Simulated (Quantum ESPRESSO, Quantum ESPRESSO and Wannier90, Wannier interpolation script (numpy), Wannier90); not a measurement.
**2H VSSe monolayer: anisotropy of the anomalous Hall effect**

Aim: see how the Hall vector of 2H VSSe monolayer follows the direction of the moments.

Method: PBE, plane waves, spinors with spin–orbit coupling; Wannier interpolation, in Quantum ESPRESSO and Wannier90.

This is a report of a sequence of runs, with most program output left out.

### Step 1. The structure

The cell holds 3 atoms: 1 V, 1 S and 1 Se. Cell: a = 3.382 Å, b = 3.382 Å, c = 16.430 Å, α = 90.0°, β = 90.0°, γ = 120.0°. own sheet built from covalent radii, 13 A of vacuum; start for a relaxation. Vacuum lies along c.

 

### Step 2. Coarse relaxation

The built sheet is only a guess, so atoms and in-plane cell are relaxed first, cheaply: no spin–orbit coupling and a coarse mesh. The height of the cell is held.

File relax.in:

```
&control
  calculation = 'vc-relax', prefix = 'w', outdir = './tmp', pseudo_dir = './pseudo', forc_conv_thr = 2e-03, etot_conv_thr = 1e-5, nstep = 45
/
&system
  ibrav = 0, nat = 3, ntyp = 3
  ecutwfc = 77
  occupations = 'smearing', smearing = 'fd', degauss = 0.003675
  nspin = 2
  starting_magnetization(1) = 0.231
/
&electrons
  conv_thr = 1e-09, mixing_beta = 0.4, electron_maxstep = 100
/
&ions
/
&cell
  cell_dofree = '2Dxy', press_conv_thr = 2.0
/
CELL_PARAMETERS angstrom
 3.3824700000 0.0000000000 0.0000000000
 -1.6912350000 2.9293050000 0.0000000000
 0.0000000000 0.0000000000 16.4300000000
ATOMIC_SPECIES
 V 1.0 V.upf
 S 1.0 S.upf
 Se 1.0 Se.upf
ATOMIC_POSITIONS crystal
 V 0.0000000000 0.0000000000 0.5045185400
 S 0.3333333300 0.6666666700 0.6022640900
 Se 0.3333333300 0.6666666700 0.3932173700
K_POINTS automatic
 6 6 1 0 0 0
```

On the command line:

```console
> OMP_NUM_THREADS=1 mpirun -n 4 pw.x -nk 4 -in relax.in > relax.out
```

Run time: 4.6 min. Hardware: 4 MPI ranks of Arm Neoverse V1, shared host.

Over 10 geometries the lattice constant goes from 3.382 to 3.263 Å and the thickness between the outer atoms from 3.43 to 3.08 Å; the total force ends at 0.015 eV/Å.

### Step 3. Relaxation

A finer mesh and a tighter force limit carry the relaxation on; a new start also renews the basis for the changed cell.

File relax.in:

```
&control
  calculation = 'vc-relax', prefix = 'w', outdir = './tmp', pseudo_dir = './pseudo', forc_conv_thr = 4e-04, etot_conv_thr = 1e-5, nstep = 45
/
&system
  ibrav = 0, nat = 3, ntyp = 3
  ecutwfc = 77
  occupations = 'smearing', smearing = 'fd', degauss = 0.003675
  nspin = 2
  starting_magnetization(1) = 0.231
/
&electrons
  conv_thr = 1e-09, mixing_beta = 0.4, electron_maxstep = 100
/
&ions
/
&cell
  cell_dofree = '2Dxy', press_conv_thr = 0.5
/
CELL_PARAMETERS angstrom
 3.2628057319 0.0000000000 0.0000000000
 -1.6314028660 2.8256726515 0.0000000000
 0.0000000000 0.0000000000 16.4300000000
ATOMIC_SPECIES
 V 1.0 V.upf
 S 1.0 S.upf
 Se 1.0 Se.upf
ATOMIC_POSITIONS crystal
 V -0.0000000000 -0.0000000000 0.5047706634
 S 0.3333333333 0.6666666667 0.5913882081
 Se 0.3333333333 0.6666666667 0.4038411285
K_POINTS automatic
 8 8 1 0 0 0
```

It took 3.4 min on 4 MPI ranks; 13 min of CPU time.

Over 6 geometries the lattice constant goes from 3.263 to 3.255 Å and the thickness between the outer atoms from 3.08 to 3.08 Å; the total force ends at 0.012 eV/Å.

### Step 4. Self-consistent run, Quantum ESPRESSO

Without spin–orbit coupling the anomalous Hall conductivity of a collinear magnet vanishes, so the run uses two-component states. It also sets the energy scale for the windows of the Wannier step. With the coupling on, the direction of the moments lowers the symmetry and decides which components may be finite.

Starting order: parallel moments, majority spin along (0.00, 0.00, 1.00).

File scf.in:

```
&control
  calculation = 'scf', prefix = 'w', outdir = './tmp', pseudo_dir = './pseudo'
/
&system
  ibrav = 0, nat = 3, ntyp = 3
  ecutwfc = 73
  occupations = 'smearing', smearing = 'fd', degauss = 0.003675
  nbnd = 49
  noncolin = .true., lspinorb = .true.
  starting_magnetization(1) = 0.231, angle1(1) = 0.0000, angle2(1) = 0.0000
/
&electrons
  conv_thr = 1e-09, mixing_beta = 0.7, mixing_mode = 'plain', electron_maxstep = 100
/
CELL_PARAMETERS angstrom
 3.25493567 0.00000000 0.00000000
 -1.62746784 2.81885698 0.00000000
 0.00000000 0.00000000 16.43000000
ATOMIC_SPECIES
 V 1.0 V.upf
 S 1.0 S.upf
 Se 1.0 Se.upf
ATOMIC_POSITIONS crystal
 V 0.00000000 0.00000000 0.50482090
 S 0.33333333 0.66666667 0.59146592
 Se 0.33333333 0.66666667 0.40371318
K_POINTS automatic
 9 9 1 0 0 0
```

On the command line:

```console
> OMP_NUM_THREADS=1 mpirun -n 4 pw.x -nk 4 -in scf.in > scf.out
```

It took 2.9 min on 4 MPI ranks.

This step gave:

```yaml
fermi_energy: 0.2096 eV
magnetization: 0, 0, 0.97 μB
absolute_magnetization: 1.26 μB
```

The run ends ferromagnetic, in the typed pattern.

### Step 5. Non-self-consistent run

This interface needs every point of a uniform mesh, without symmetry, and many empty states for the outer window.

File nscf.in:

```
&control
  calculation = 'nscf', prefix = 'w', outdir = './tmp', pseudo_dir = './pseudo', verbosity = 'low'
/
&system
  ibrav = 0, nat = 3, ntyp = 3
  ecutwfc = 73
  occupations = 'smearing', smearing = 'fd', degauss = 0.003675
  nbnd = 112
  noncolin = .true., lspinorb = .true.
  starting_magnetization(1) = 0.231, angle1(1) = 0.0000, angle2(1) = 0.0000
  nosym = .true., noinv = .true.
/
&electrons
  conv_thr = 1e-09, mixing_beta = 0.7, mixing_mode = 'plain', electron_maxstep = 100, diago_full_acc = .true.
/
CELL_PARAMETERS angstrom
 3.25493567 0.00000000 0.00000000
 -1.62746784 2.81885698 0.00000000
 0.00000000 0.00000000 16.43000000
ATOMIC_SPECIES
 V 1.0 V.upf
 S 1.0 S.upf
 Se 1.0 Se.upf
ATOMIC_POSITIONS crystal
 V 0.00000000 0.00000000 0.50482090
 S 0.33333333 0.66666667 0.59146592
 Se 0.33333333 0.66666667 0.40371318
K_POINTS crystal
25
 0.0000000000 0.0000000000 0.0000000000 0.04000000
 0.0000000000 0.2000000000 0.0000000000 0.04000000
 0.0000000000 0.4000000000 0.0000000000 0.04000000
 ... (the rest of the uniform mesh)
```

On the command line:

```console
> OMP_NUM_THREADS=1 mpirun -n 4 pw.x -nk 4 -in nscf.in > nscf.out
```

Run time: 7.9 min. Hardware: 4 MPI ranks.

### Step 6. The interface to Wannier90

Overlaps between neighbouring points give spreads and the position operator; the spin matrices serve the spin current.

File pw2wan.in:

```
&inputpp
  outdir = './tmp', prefix = 'w', seedname = 'w'
  write_mmn = .true., write_amn = .true., write_spn = .true., spn_formatted = .true.
/
```

On the command line:

```console
> OMP_NUM_THREADS=1 mpirun -n 4 pw2wannier90.x -in pw2wan.in > pw2wannier90.out
```

Run time: 51 s. Hardware: 4 MPI ranks.

### Step 7. Wannier90

The subspace is chosen for smoothness across the zone with the frozen states kept; with no localisation steps the functions are the projections of the trial orbitals on that subspace.

File w.win:

```
num_wann = 28
num_bands = 94
exclude_bands = 1-18
dis_win_max = 22.36
dis_froz_max = 3.3
dis_num_iter = 100
dis_conv_tol = 1e-7
dis_mix_ratio = 0.8
num_iter = 0
conv_tol = 1e-6
conv_window = 4
num_print_cycles = 50
guiding_centres = true
spinors = true
spn_formatted = true
write_u_matrices = true
begin projections
f=0.000000,0.000000,0.504821:s;d
f=0.333333,0.666667,0.591466:s;p
f=0.333333,0.666667,0.403713:s;p
end projections
begin unit_cell_cart
ang
 3.25493567 0.00000000 0.00000000
 -1.62746784 2.81885698 0.00000000
 0.00000000 0.00000000 16.43000000
end unit_cell_cart
begin atoms_frac
V 0.00000000 0.00000000 0.50482090
S 0.33333333 0.66666667 0.59146592
Se 0.33333333 0.66666667 0.40371318
end atoms_frac
mp_grid = 5 5 1
begin kpoints
 0.0000000000 0.0000000000 0.0000000000
 0.0000000000 0.2000000000 0.0000000000
 0.0000000000 0.4000000000 0.0000000000
 ... (the rest of the uniform mesh)
end kpoints
```

On the command line:

```console
> OMP_NUM_THREADS=1 mpirun -n 4 wannier90.x w > wannier90.out
```

Wannier90's subspace iteration was stopped at its cap, which is common practice; the check of the interpolation is the first test of the model.

This step gave:

```
gauge-invariant spread : 26.86 Å²
diagonal spread        : 0.05882 Å²
off-diagonal spread    : 11.75 Å²
total spread           : 38.67 Å²
```

Interpolated by postw90 (geninterp) along a path through the zone, the model misses the run's bands near the Fermi energy by 10 meV r.m.s. (40 meV at most).

### Step 8. Interpolation on dense meshes

The Berry curvature peaks sharply where spin–orbit coupling splits states near the Fermi energy, so the sum is repeated on finer meshes, and a temperature smooths the occupation step.

A script takes Wannier90's subspace and gauge as they are, with no iterations of its own, and reads the exact spin matrices. Pairs of states closer than 0.02 eV are damped in the spin and orbital sums (the key broadening serves the optics alone). Meshes are rounded to multiples of the Wannier mesh, and the results are averaged over the point group, which imposes its zeros and equalities. The cell holds 16.4 Å along the normal, vacuum included. Logs give S/cm of that cell; tables and results give the sheet's conductance, and components with a current or field along the normal have no meaning. The axis is that of the majority spin, which the programs print as a positive magnetization.

File berry.in:

```
seed = w
model = wannier90
reduce_mesh = true
fermi_energy = 0.24709
temperature = 100
threads = 4
moments = 0.000 0.000 0.844  0.000 0.000 -0.017  -0.000 0.000 -0.070
meshes = 60 60 1  125 125 1  185 185 1
outer_window = -14.23 22.36
frozen_window = -14.23 3.3
broadening = 0.1
plane = -0.5 -0.5 -0.0  1 0 0  0 1 0
plane_points = 61
filled_bands = 17
```

On the command line:

```console
> python berry.py berry.in
```

The job ended after 9.6 s (4 threads; peak memory 0.19 GiB; 26 s of CPU time).

The model follows the run's bands within 1.55 eV of the Fermi energy to 10 meV r.m.s. and 40 meV at worst, inside the 50 and 400 meV that were set as limits.

On the meshes from coarse to fine the Hall conductance at 100 K reads 0.000, 0.000 and 0.000 e²/h. The value is small.

On the meshes from coarse to fine the spin Hall component z:xy at 100 K reads 0.005, 0.005 and 0.005 (hbar/e) e²/h. The value is small.

The flow of the hybrid Wannier centres of the lowest 17 bands gives Chern number 0.

T = 100 K, mesh [185, 185, 1]. Table of anomalous Hall conductivity, xy by shift of the Fermi energy, zero at the neutral filling:

| shift of the Fermi energy (eV) | anomalous Hall conductivity, xy (e²/h) |
| --- | --- |
| -1.50 | -0.67 |
| -1.40 | -0.757 |
| -1.30 | -0.558 |
| -1.20 | -0.825 |
| -1.10 | -0.398 |
| -1.00 | -0.55 |
| -0.90 | 0.246 |
| -0.80 | 0.33 |
| -0.65 | 0.243 |
| -0.55 | 0.083 |
| -0.45 | 0.071 |
| -0.35 | 0.073 |
| -0.25 | 0.06 |
| -0.15 | -0.002 |
| -0.05 | 0 |
| 0.00 | 0 |
| 0.05 | -0.004 |
| 0.15 | -0.03 |
| 0.25 | -0.055 |
| 0.35 | -0.059 |
| 0.45 | -0.049 |
| 0.55 | -0.034 |
| 0.65 | -0.024 |
| 0.80 | 0.025 |
| 0.90 | 0.046 |
| 1.00 | 0.154 |
| 1.10 | -0.1 |
| 1.20 | -0.359 |
| 1.30 | -0.084 |
| 1.40 | -0.069 |
| 1.50 | -0.084 |

T = 100 K, mesh [185, 185, 1]. Spin Hall conductivity, z:xy against shift of the Fermi energy, zero at the neutral filling:

shift of the Fermi energy (eV), spin Hall conductivity, z:xy ((hbar/e) e²/h) and a bar from the least value:
```
    -1.50      0.338 ######################
    -1.40      0.318 #####################
    -1.30      0.362 #######################
    -1.20      0.390 #########################
    -1.10      0.335 ######################
    -1.00      0.486 ##############################
    -0.90      0.146 ############
    -0.80      0.168 #############
    -0.65      0.046 ######
    -0.55     -0.025 ###
    -0.45     -0.029 ##
    -0.35     -0.030 ##
    -0.25     -0.024 ###
    -0.15      0.006 ####
    -0.05      0.005 ####
     0.00      0.005 ####
     0.05      0.003 ####
     0.15     -0.009 ###
     0.25     -0.021 ###
     0.35     -0.022 ###
     0.45     -0.018 ###
     0.55     -0.027 ###
     0.65     -0.030 ##
     0.80     -0.003 ####
     0.90     -0.016 ###
     1.00     -0.074 
     1.10      0.014 #####
     1.20      0.161 #############
     1.30      0.044 ######
     1.40      0.036 ######
     1.50      0.042 ######
```

### Step 9. Self-consistent run, Quantum ESPRESSO

The moments are set along another axis, and the chain is run anew.

Starting order: parallel moments, majority spin along (1.00, 0.00, 0.00).

Edit scf.in of step 4 so:

```diff
@@ -9,3 +9,3 @@
   noncolin = .true., lspinorb = .true.
-  starting_magnetization(1) = 0.231, angle1(1) = 0.0000, angle2(1) = 0.0000
+  starting_magnetization(1) = 0.231, angle1(1) = 90.0000, angle2(1) = 0.0000
 /
```

On the command line:

```console
> OMP_NUM_THREADS=1 mpirun -n 4 pw.x -nk 4 -in scf.in > scf.out
```

Elapsed: 6.7 min, on 4 MPI ranks; 27 min of CPU time.

Numbers from this step:

```
Fermi energy           : 0.2095 eV
magnetization          : 0.97, 0, 0 μB
absolute magnetization : 1.26 μB
```

The run ends ferromagnetic, in the typed pattern.

### Step 10. Wannier90

Wannier90 is run for this member, with no localisation steps.

w.win is that of step 7.

On the command line:

```console
> OMP_NUM_THREADS=1 mpirun -n 4 wannier90.x w > wannier90.out
```

Wannier90's subspace iteration was stopped at its cap, which is common practice; the check of the interpolation is the first test of the model.

Read from the output:

| Item | Value |
| --- | --- |
| gauge-invariant spread | 26.89 Å² |
| diagonal spread | 0.05770 Å² |
| off-diagonal spread | 11.76 Å² |
| total spread | 38.71 Å² |

Interpolated by postw90 (geninterp) along a path through the zone, the model misses the run's bands near the Fermi energy by 9.1 meV r.m.s. (28 meV at most).

### Step 11. Interpolation on dense meshes

The same sums are made on Wannier90's model.

File berry.in:

```
seed = w
model = wannier90
reduce_mesh = true
fermi_energy = 0.24665
temperature = 100
threads = 4
moments = 0.844 0.000 -0.000  -0.017 -0.000 -0.000  -0.070 0.000 0.000
meshes = 60 60 1  125 125 1  185 185 1
outer_window = -14.23 22.36
frozen_window = -14.23 3.3
broadening = 0.1
plane = -0.5 -0.5 -0.0  1 0 0  0 1 0
plane_points = 61
filled_bands = 17
```

On the command line:

```console
> python berry.py berry.in
```

It took 15 s on 4 threads; peak memory 0.19 GiB.

The model follows the run's bands within 1.55 eV of the Fermi energy to 9.1 meV r.m.s. and 28 meV at worst, inside the 50 and 400 meV that were set as limits.

The flow of the hybrid Wannier centres of the lowest 17 bands gives Chern number 0.

The magnetic point group allows no Hall current in the plane, so the Hall and Nernst sums vanish at every filling.

### Step 12. Side by side

| run | Hall conductance, xy (e²/h) | miss along the path near the Fermi energy, r.m.s. (eV) |
| --- | --- | --- |
| spin along (0.00, 0.00, 1.00) | 0 | 0.0103 |
| spin along (1.00, 0.00, 0.00) | 0 | 0.0091 |

| run | least direct gap of the model (eV) | Chern number |
| --- | --- | --- |
| spin along (0.00, 0.00, 1.00) | 0.704 | 0 |
| spin along (1.00, 0.00, 0.00) | 0.746 | 0 |

### Step 13. Results

```
Hall conductance, xy, spin along (0.00, 0.00, 1.00) : 0 e²/h
Hall conductance, xy, spin along (1.00, 0.00, 0.00) : 0 e²/h
```

**Reading.** The sheet's Hall conductance is 0 e²/h with the spin along the normal and 0 e²/h with it in the plane, where the symmetry of this direction forbids it at every filling. The Chern number of the lowest bands stays 0 over the series. The free energy is lowest for spin along (1.00, 0.00, 0.00), by 0.35 meV a cell; on these meshes that difference is a rough guide at best. Only the intrinsic part is computed; wherever there are carriers, scattering adds side-jump and skew parts of either sign. The typed magnetic state was kept; it was not shown to be the lowest, and a real sample may order otherwise.

[Logs and program files are shortened in this print: banners, set-up blocks, solver, clock and traceback lines can be left out without a mark of their own.]

[Logs are printed without paths, hosts, clocks, repeated set-up lines and the standing remarks that a program may print on its own settings, such as how far it seeks lower states.]

[Hosts, paths, dates, database ids (printed as entryN), source tags and the programs' standing remarks are cut or masked in the printed files.]

[Where a cell is said to come from a database of computed structures, the database is the Materials Project.]

[Lattice constants of own cells that a recipe calls measured were typed without a cited source.]

[This study's Quantum ESPRESSO runs used version 7.5.]
